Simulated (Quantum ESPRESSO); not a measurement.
# 1T-SnSe2, 1 layer: parallel layout and speed, part 2 of 3

Which layout of ranks, pools and threads suits 1T-SnSe2, 1 layer? The physics should not care; the clock does.

Quantum ESPRESSO 7.5; plane-wave DFT, PBE, SG15 norm-conserving pseudopotentials.

So far. Step 2 (Ground state: 4 ranks, 4 pools, 1 thread a rank): Inside the slab this potential holds the local part of the pseudopotentials, which can be repulsive at the nuclei; only its value in the vacuum has a meaning of its own. Step 3 (Self-consistent run: 4 ranks, 2 pools, 1 thread a rank): Counted from each run's own zero (the valence top), the vacuum level differs from the first run's by -1 meV.

## Step 4: SCF with pw.x: 4 ranks, 1 pool, 1 thread a rank

Contents of c2.in:

```
&control
  prefix = 'c2'
  outdir = './out'
  pseudo_dir = './pseudo'
  calculation = 'scf'
  tprnfor = .true.
/
&system
  ibrav = 0
  nat = 3
  ntyp = 2
  ecutwfc = 60
  ecutrho = 240
  occupations = 'smearing'
  smearing = 'fd'
  degauss = 0.004
  assume_isolated = 'esm'
  esm_bc = 'bc1'
/
&electrons
  conv_thr = 1e-07
  mixing_beta = 0.4
  electron_maxstep = 120
  mixing_mode = 'local-TF'
/
ATOMIC_SPECIES
  Se  78.9710  Se_ONCV_PBE-1.2.upf
  Sn  118.7100  Sn_ONCV_PBE-1.2.upf
CELL_PARAMETERS angstrom
  3.87000000000000 0.00000000000000 0.00000000000000
  -1.93500000000000 3.35151831264578 0.00000000000000
  0.00000000000000 0.00000000000000 19.11048904285239
ATOMIC_POSITIONS crystal
  Se  0.666666666667 0.333333333333 -0.055218080451
  Sn  0.000000000000 0.000000000000 0.000000000000
  Se  0.333333333333 0.666666666667 0.055218080451
K_POINTS automatic
  6 6 1 0 0 0
```

Launch:

```console
$ OMP_NUM_THREADS=1 mpirun -n 4 pw.x -nk 1 -in c2.in > c2.out
```

Log:

```text
[banner, memory and clock lines left out]
Program PWSCF v.7.5 starts
[...]
Message from routine setup:
[...]
number of electrons       =        26.00
     number of Kohn-Sham states=           17
     kinetic-energy cutoff     =      60.0000  Ry
     charge density cutoff     =     240.0000  Ry
[...]
number of k points=     7  Fermi-Dirac smearing, width (Ry)=  0.0040
[...]
Dense  grid:   104891 G-vectors     FFT dimensions: (  40,  40, 180)
[...]
negative rho (up, down):  2.600E-04 0.000E+00
     Starting wfcs are random
[...]
negative rho (up, down):  2.712E-04 0.000E+00
[...]
estimated scf accuracy    <       0.12536395 Ry
[...]
negative rho (up, down):  1.050E-03 0.000E+00
[...]
estimated scf accuracy    <       0.07551410 Ry
[...]
negative rho (up, down):  8.600E-04 0.000E+00
[...]
estimated scf accuracy    <       0.00502199 Ry
[...]
negative rho (up, down):  1.133E-03 0.000E+00
[...]
estimated scf accuracy    <       0.00218693 Ry
[...]
negative rho (up, down):  2.469E-03 0.000E+00
[...]
estimated scf accuracy    <       0.00099977 Ry
[...]
negative rho (up, down):  2.079E-03 0.000E+00
[...]
estimated scf accuracy    <       0.00146032 Ry
[...]
negative rho (up, down):  1.955E-03 0.000E+00
[...]
estimated scf accuracy    <       0.00015896 Ry
[...]
negative rho (up, down):  1.565E-03 0.000E+00
[...]
estimated scf accuracy    <       0.00004516 Ry
[...]
negative rho (up, down):  1.215E-03 0.000E+00
[...]
estimated scf accuracy    <       0.00036760 Ry
[...]
negative rho (up, down):  8.912E-04 0.000E+00
[...]
estimated scf accuracy    <       0.00015313 Ry
[...]
negative rho (up, down):  2.235E-04 0.000E+00
[...]
estimated scf accuracy    <       0.00014470 Ry
[...]
negative rho (up, down):  2.024E-04 0.000E+00
[...]
estimated scf accuracy    <       0.00000652 Ry
[...]
negative rho (up, down):  6.493E-05 0.000E+00
[...]
estimated scf accuracy    <       0.00000128 Ry
[...]
negative rho (up, down):  1.715E-05 0.000E+00
[...]
estimated scf accuracy    <       0.00000056 Ry
[...]
negative rho (up, down):  1.882E-06 0.000E+00
[...]
estimated scf accuracy    <       0.00000074 Ry
[...]
the Fermi energy is    -5.3919 ev
!    total energy              =    -158.32618667 Ry
     estimated scf accuracy    <       0.00000008 Ry
     smearing contrib. (-TS)   =      -0.00000804 Ry
     internal energy E=F+TS    =    -158.32617863 Ry
[...]
one-electron contribution =     334.35983218 Ry
     hartree contribution      =    -168.90711844 Ry
     xc contribution           =     -23.48572260 Ry
     ewald contribution        =    -300.29316977 Ry
     convergence has been achieved in  16 iterations
[...]
Total force =     0.290691     Total SCF correction =     0.000066
[...]
```

Wall time 28 s (4 MPI ranks of Arm Neoverse V1, shared host); peak memory 0.3 GiB.

Numbers from this step:

- Fermi energy: -5.392 eV
- valence top, on the run's zero: -5.865 eV
- conduction bottom, on the run's zero: -5.056 eV
- gap by band count: 0.8092 eV
- vacuum line at the lower end of the cell, over the valence top: 5.865 eV
- vacuum line at the upper end of the cell, over the valence top: 5.865 eV

The program's own clock; routines nest. Time by routine:

```csv
routine,wall time (s),calls
PWSCF,27.92,1
electrons,27.45,1
c_bands,22.58,17
cegterg,22.11,126
h_psi,18.76,1367
fftw,16.57,25933
vloc_psi,16.54,1367
mix_rho,2.85,17
ffts,1.68,1862
sum_band,1.57,17
calbec,1.12,1395
h_psi:calbec,1.09,1367
add_vuspsi,1.07,1367
v_of_rho,0.46,17
```

Counted from each run's own zero (the valence top), the vacuum level differs from the first run's by -0 meV.

## Step 5: Self-consistent run: 2 ranks, 2 pools, 2 threads a rank

c3.in, as its differences from the input of step 4:

```diff
@@ -1,3 +1,3 @@
 &control
-  prefix = 'c2'
+  prefix = 'c3'
   outdir = './out'
```

Launch:

```console
$ OMP_NUM_THREADS=2 mpirun -n 2 pw.x -nk 2 -in c3.in > c3.out
```

Log:

```text
[banner, memory and clock lines left out]
Program PWSCF v.7.5 starts
[...]
Message from routine setup:
[...]
number of electrons       =        26.00
     number of Kohn-Sham states=           17
     kinetic-energy cutoff     =      60.0000  Ry
     charge density cutoff     =     240.0000  Ry
[...]
number of k points=     7  Fermi-Dirac smearing, width (Ry)=  0.0040
[...]
Dense  grid:   104891 G-vectors     FFT dimensions: (  40,  40, 180)
[...]
negative rho (up, down):  2.600E-04 0.000E+00
     Starting wfcs are random
[...]
negative rho (up, down):  3.066E-04 0.000E+00
[...]
estimated scf accuracy    <       0.12102151 Ry
[...]
negative rho (up, down):  1.289E-03 0.000E+00
[...]
estimated scf accuracy    <       0.07325351 Ry
[...]
negative rho (up, down):  1.149E-03 0.000E+00
[...]
estimated scf accuracy    <       0.00417965 Ry
[...]
negative rho (up, down):  1.471E-03 0.000E+00
[...]
estimated scf accuracy    <       0.00156423 Ry
[...]
negative rho (up, down):  2.341E-03 0.000E+00
[...]
estimated scf accuracy    <       0.00078426 Ry
[...]
negative rho (up, down):  2.212E-03 0.000E+00
[...]
estimated scf accuracy    <       0.00120237 Ry
[...]
negative rho (up, down):  1.960E-03 0.000E+00
[...]
estimated scf accuracy    <       0.00039132 Ry
[...]
negative rho (up, down):  1.440E-03 0.000E+00
[...]
estimated scf accuracy    <       0.00008457 Ry
[...]
negative rho (up, down):  1.076E-03 0.000E+00
[...]
estimated scf accuracy    <       0.00056326 Ry
[...]
negative rho (up, down):  7.951E-04 0.000E+00
[...]
estimated scf accuracy    <       0.00015346 Ry
[...]
negative rho (up, down):  2.523E-04 0.000E+00
[...]
estimated scf accuracy    <       0.00007502 Ry
[...]
negative rho (up, down):  1.759E-04 0.000E+00
[...]
estimated scf accuracy    <       0.00000035 Ry
[...]
negative rho (up, down):  1.087E-04 0.000E+00
[...]
estimated scf accuracy    <       0.00000129 Ry
[...]
the Fermi energy is    -5.3883 ev
!    total energy              =    -158.32618678 Ry
     estimated scf accuracy    <       0.00000006 Ry
     smearing contrib. (-TS)   =      -0.00000803 Ry
     internal energy E=F+TS    =    -158.32617875 Ry
[...]
one-electron contribution =     334.35933544 Ry
     hartree contribution      =    -168.90659370 Ry
     xc contribution           =     -23.48575071 Ry
     ewald contribution        =    -300.29316977 Ry
     convergence has been achieved in  14 iterations
[...]
Total force =     0.290571     Total SCF correction =     0.000103
[...]
```

The job ended after 1.9 min (2 MPI ranks; peak memory 0.31 GiB).

Read from the output:

```
Fermi energy                                                   : -5.388 eV
valence top, on the run's zero                                 : -5.861 eV
conduction bottom, on the run's zero                           : -5.052 eV
gap by band count                                              : 0.8094 eV
vacuum line at the lower end of the cell, over the valence top : 5.861 eV
vacuum line at the upper end of the cell, over the valence top : 5.861 eV
```

The program's own clock; routines nest. Time by routine:

```csv
routine,wall time (s),calls
PWSCF,113.9,1
electrons,112.3,1
c_bands,95.97,15
cegterg,91.84,64
fftw,91.14,14592
h_psi,88.49,758
vloc_psi,85.82,758
sum_band,9.03,15
mix_rho,6.03,15
ffts,3.56,1614
init_run,1.32,1
calbec,1.32,774
add_vuspsi,1.31,758
h_psi:calbec,1.28,758
```

Counted from each run's own zero (the valence top), the vacuum level differs from the first run's by -4 meV.

## Step 6: Self-consistent run: 2 ranks, 1 pool, 2 threads a rank

c4.in, as its differences from the input of step 5:

```diff
@@ -1,3 +1,3 @@
 &control
-  prefix = 'c3'
+  prefix = 'c4'
   outdir = './out'
```

Launch:

```console
$ OMP_NUM_THREADS=2 mpirun -n 2 pw.x -nk 1 -in c4.in > c4.out
```

Log:

```text
[banner, memory and clock lines left out]
Program PWSCF v.7.5 starts
[...]
Message from routine setup:
[...]
number of electrons       =        26.00
     number of Kohn-Sham states=           17
     kinetic-energy cutoff     =      60.0000  Ry
     charge density cutoff     =     240.0000  Ry
[...]
number of k points=     7  Fermi-Dirac smearing, width (Ry)=  0.0040
[...]
Dense  grid:   104891 G-vectors     FFT dimensions: (  40,  40, 180)
[...]
negative rho (up, down):  2.600E-04 0.000E+00
     Starting wfcs are random
[...]
negative rho (up, down):  2.963E-04 0.000E+00
[...]
estimated scf accuracy    <       0.12343014 Ry
[...]
negative rho (up, down):  1.179E-03 0.000E+00
[...]
estimated scf accuracy    <       0.07502843 Ry
[...]
negative rho (up, down):  9.864E-04 0.000E+00
[...]
estimated scf accuracy    <       0.00382127 Ry
[...]
negative rho (up, down):  1.189E-03 0.000E+00
[...]
estimated scf accuracy    <       0.00192601 Ry
[...]
negative rho (up, down):  2.006E-03 0.000E+00
[...]
estimated scf accuracy    <       0.00102004 Ry
[...]
negative rho (up, down):  1.788E-03 0.000E+00
[...]
estimated scf accuracy    <       0.00225116 Ry
[...]
negative rho (up, down):  1.732E-03 0.000E+00
[...]
estimated scf accuracy    <       0.00028638 Ry
[...]
negative rho (up, down):  1.405E-03 0.000E+00
[...]
estimated scf accuracy    <       0.00003939 Ry
[...]
negative rho (up, down):  8.698E-04 0.000E+00
[...]
estimated scf accuracy    <       0.00009057 Ry
[...]
negative rho (up, down):  6.693E-04 0.000E+00
[...]
estimated scf accuracy    <       0.00000532 Ry
[...]
negative rho (up, down):  5.370E-04 0.000E+00
[...]
estimated scf accuracy    <       0.00011370 Ry
[...]
negative rho (up, down):  1.179E-04 0.000E+00
[...]
estimated scf accuracy    <       0.00006540 Ry
[...]
negative rho (up, down):  6.685E-05 0.000E+00
[...]
estimated scf accuracy    <       0.00000172 Ry
[...]
negative rho (up, down):  1.506E-05 0.000E+00
[...]
estimated scf accuracy    <       0.00000054 Ry
[...]
negative rho (up, down):  2.321E-06 0.000E+00
[...]
estimated scf accuracy    <       0.00000013 Ry
[...]
the Fermi energy is    -5.3913 ev
!    total energy              =    -158.32618679 Ry
     estimated scf accuracy    <          2.8E-09 Ry
     smearing contrib. (-TS)   =      -0.00000805 Ry
     internal energy E=F+TS    =    -158.32617874 Ry
[...]
one-electron contribution =     334.35868508 Ry
     hartree contribution      =    -168.90597022 Ry
     xc contribution           =     -23.48572383 Ry
     ewald contribution        =    -300.29316977 Ry
     convergence has been achieved in  16 iterations
[...]
Total force =     0.290587     Total SCF correction =     0.000009
[...]
```

Run time: 38 s. Hardware: 2 MPI ranks; peak memory 0.25 GiB.

This step gave:

```
Fermi energy                                                   : -5.391 eV
valence top, on the run's zero                                 : -5.864 eV
conduction bottom, on the run's zero                           : -5.055 eV
gap by band count                                              : 0.8090 eV
vacuum line at the lower end of the cell, over the valence top : 5.864 eV
vacuum line at the upper end of the cell, over the valence top : 5.864 eV
```

The program's own clock; routines nest. Time by routine:

```csv
routine,wall time (s),calls
PWSCF,37.45,1
electrons,36.71,1
c_bands,30.09,17
cegterg,29.18,126
h_psi,25.16,1354
vloc_psi,22.61,1354
fftw,21.14,26855
mix_rho,3.76,17
ffts,2.22,1862
sum_band,2.13,17
calbec,1.27,1382
h_psi:calbec,1.24,1354
add_vuspsi,1.21,1354
v_of_rho,0.75,17
```

Counted from each run's own zero (the valence top), the vacuum level differs from the first run's by -1 meV.

## Step 7: Ground state: 1 rank, 1 pool, 4 threads a rank

c5.in, as its differences from the input of step 6:

```diff
@@ -1,3 +1,3 @@
 &control
-  prefix = 'c4'
+  prefix = 'c5'
   outdir = './out'
```

Launch:

```console
$ OMP_NUM_THREADS=4 pw.x -nk 1 -in c5.in > c5.out
```

Log:

```text
[banner, memory and clock lines left out]
Program PWSCF v.7.5 starts
[...]
Message from routine setup:
[...]
number of electrons       =        26.00
     number of Kohn-Sham states=           17
     kinetic-energy cutoff     =      60.0000  Ry
     charge density cutoff     =     240.0000  Ry
[...]
number of k points=     7  Fermi-Dirac smearing, width (Ry)=  0.0040
[...]
Dense  grid:   104891 G-vectors     FFT dimensions: (  40,  40, 180)
[...]
negative rho (up, down):  2.600E-04 0.000E+00
     Starting wfcs are random
[...]
negative rho (up, down):  2.504E-04 0.000E+00
[...]
estimated scf accuracy    <       0.12170726 Ry
[...]
negative rho (up, down):  1.004E-03 0.000E+00
[...]
estimated scf accuracy    <       0.07280341 Ry
[...]
negative rho (up, down):  8.590E-04 0.000E+00
[...]
estimated scf accuracy    <       0.00300423 Ry
[...]
negative rho (up, down):  1.195E-03 0.000E+00
[...]
estimated scf accuracy    <       0.00154658 Ry
[...]
negative rho (up, down):  2.597E-03 0.000E+00
[...]
estimated scf accuracy    <       0.00078175 Ry
[...]
negative rho (up, down):  1.857E-03 0.000E+00
[...]
estimated scf accuracy    <       0.00230594 Ry
[...]
negative rho (up, down):  1.777E-03 0.000E+00
[...]
estimated scf accuracy    <       0.00009250 Ry
[...]
negative rho (up, down):  1.596E-03 0.000E+00
[...]
estimated scf accuracy    <       0.00047402 Ry
[...]
negative rho (up, down):  1.234E-03 0.000E+00
[...]
estimated scf accuracy    <       0.00005770 Ry
[...]
negative rho (up, down):  5.595E-04 0.000E+00
[...]
estimated scf accuracy    <       0.00001411 Ry
[...]
negative rho (up, down):  3.623E-04 0.000E+00
[...]
estimated scf accuracy    <       0.00028087 Ry
[...]
negative rho (up, down):  9.352E-05 0.000E+00
[...]
estimated scf accuracy    <       0.00009390 Ry
[...]
negative rho (up, down):  5.215E-05 0.000E+00
[...]
estimated scf accuracy    <       0.00000346 Ry
[...]
negative rho (up, down):  3.060E-05 0.000E+00
[...]
estimated scf accuracy    <       0.00000152 Ry
[...]
the Fermi energy is    -5.3912 ev
!    total energy              =    -158.32618664 Ry
     estimated scf accuracy    <       0.00000002 Ry
     smearing contrib. (-TS)   =      -0.00000803 Ry
     internal energy E=F+TS    =    -158.32617861 Ry
[...]
one-electron contribution =     334.35747013 Ry
     hartree contribution      =    -168.90469068 Ry
     xc contribution           =     -23.48578828 Ry
     ewald contribution        =    -300.29316977 Ry
     convergence has been achieved in  15 iterations
[...]
Total force =     0.290609     Total SCF correction =     0.000119
[...]
```

Elapsed: 4.4 min, on 1 MPI rank; peak memory 0.2 GiB.

This step gave:

| Property | Result |
| --- | --- |
| gap by band count | 0.8093 eV |

The program's own clock; routines nest. Time by routine:

```csv
routine,wall time (s),calls
PWSCF,265.2,1
electrons,262,1
fftw,242.2,26238
c_bands,230.9,16
cegterg,229.3,119
h_psi,226.4,1367
vloc_psi,223.5,1367
sum_band,25.77,16
mix_rho,4.14,16
init_run,2.74,1
wfcinit,2.37,1
ffts,2.14,1738
calbec,1.42,1395
h_psi:calbec,1.38,1367
```

Counted from each run's own zero (the valence top), the vacuum level differs from the first run's by -1 meV.

## Step 8: SCF with pw.x: 2 ranks, 2 pools, 1 thread a rank

c6.in, as its differences from the input of step 7:

```diff
@@ -1,3 +1,3 @@
 &control
-  prefix = 'c5'
+  prefix = 'c6'
   outdir = './out'
```

Launch:

```console
$ OMP_NUM_THREADS=1 mpirun -n 2 pw.x -nk 2 -in c6.in > c6.out
```

Log:

```text
[banner, memory and clock lines left out]
Program PWSCF v.7.5 starts
[...]
Message from routine setup:
[...]
number of electrons       =        26.00
     number of Kohn-Sham states=           17
     kinetic-energy cutoff     =      60.0000  Ry
     charge density cutoff     =     240.0000  Ry
[...]
number of k points=     7  Fermi-Dirac smearing, width (Ry)=  0.0040
[...]
Dense  grid:   104891 G-vectors     FFT dimensions: (  40,  40, 180)
[...]
negative rho (up, down):  2.600E-04 0.000E+00
     Starting wfcs are random
[...]
negative rho (up, down):  3.066E-04 0.000E+00
[...]
estimated scf accuracy    <       0.12102151 Ry
[...]
negative rho (up, down):  1.289E-03 0.000E+00
[...]
estimated scf accuracy    <       0.07325351 Ry
[...]
negative rho (up, down):  1.148E-03 0.000E+00
[...]
estimated scf accuracy    <       0.00417965 Ry
[...]
negative rho (up, down):  1.471E-03 0.000E+00
[...]
estimated scf accuracy    <       0.00156325 Ry
[...]
negative rho (up, down):  2.343E-03 0.000E+00
[...]
estimated scf accuracy    <       0.00077105 Ry
[...]
negative rho (up, down):  2.229E-03 0.000E+00
[...]
estimated scf accuracy    <       0.00109135 Ry
[...]
negative rho (up, down):  1.981E-03 0.000E+00
[...]
estimated scf accuracy    <       0.00033918 Ry
[...]
negative rho (up, down):  1.446E-03 0.000E+00
[...]
estimated scf accuracy    <       0.00006618 Ry
[...]
negative rho (up, down):  1.216E-03 0.000E+00
[...]
estimated scf accuracy    <       0.00059665 Ry
[...]
negative rho (up, down):  7.004E-04 0.000E+00
[...]
estimated scf accuracy    <       0.00000634 Ry
[...]
negative rho (up, down):  3.712E-04 0.000E+00
[...]
estimated scf accuracy    <       0.00017109 Ry
[...]
negative rho (up, down):  1.079E-04 0.000E+00
[...]
estimated scf accuracy    <       0.00000057 Ry
[...]
negative rho (up, down):  6.008E-05 0.000E+00
[...]
estimated scf accuracy    <       0.00000404 Ry
[...]
negative rho (up, down):  2.617E-05 0.000E+00
[...]
estimated scf accuracy    <       0.00000025 Ry
[...]
the Fermi energy is    -5.3905 ev
!    total energy              =    -158.32618677 Ry
     estimated scf accuracy    <       0.00000003 Ry
     smearing contrib. (-TS)   =      -0.00000808 Ry
     internal energy E=F+TS    =    -158.32617870 Ry
[...]
one-electron contribution =     334.35685731 Ry
     hartree contribution      =    -168.90409969 Ry
     xc contribution           =     -23.48576655 Ry
     ewald contribution        =    -300.29316977 Ry
     convergence has been achieved in  15 iterations
[...]
Total force =     0.290603     Total SCF correction =     0.000187
[...]
```

The job ended after 69 s (2 MPI ranks; peak memory 0.31 GiB).

Read from the output:

```
valence top, on the run's zero                                 : -5.863 eV
gap by band count                                              : 0.8086 eV
vacuum line at the lower end of the cell, over the valence top : 5.863 eV
vacuum line at the upper end of the cell, over the valence top : 5.863 eV
```

The program's own clock; routines nest. Time by routine:

```csv
routine,wall time (s),calls
PWSCF,68.15,1
electrons,67.09,1
c_bands,50.77,16
cegterg,47.77,68
h_psi,40.49,819
vloc_psi,35.37,819
fftw,35.06,15574
mix_rho,11.39,16
ffts,7.37,1738
sum_band,3.28,16
add_vuspsi,2.56,819
calbec,2.52,835
h_psi:calbec,2.44,819
v_of_rho,1.56,16
```

Counted from each run's own zero (the valence top), the vacuum level differs from the first run's by -2 meV.

[end of part 2 of 3]

[Logs are printed without paths, hosts, clocks, repeated set-up lines and the standing remarks that a program may print on its own settings, such as how far it seeks lower states.]

[Hosts, paths, dates, database ids (printed as entryN), source tags and the programs' standing remarks are cut or masked in the printed files.]

[Maps of the electrostatic potential energy from the unnamed code leave out the sawtooth potential of an applied field or a dipole correction, so their vacuum need not be flat; planar profiles and work functions include it.]
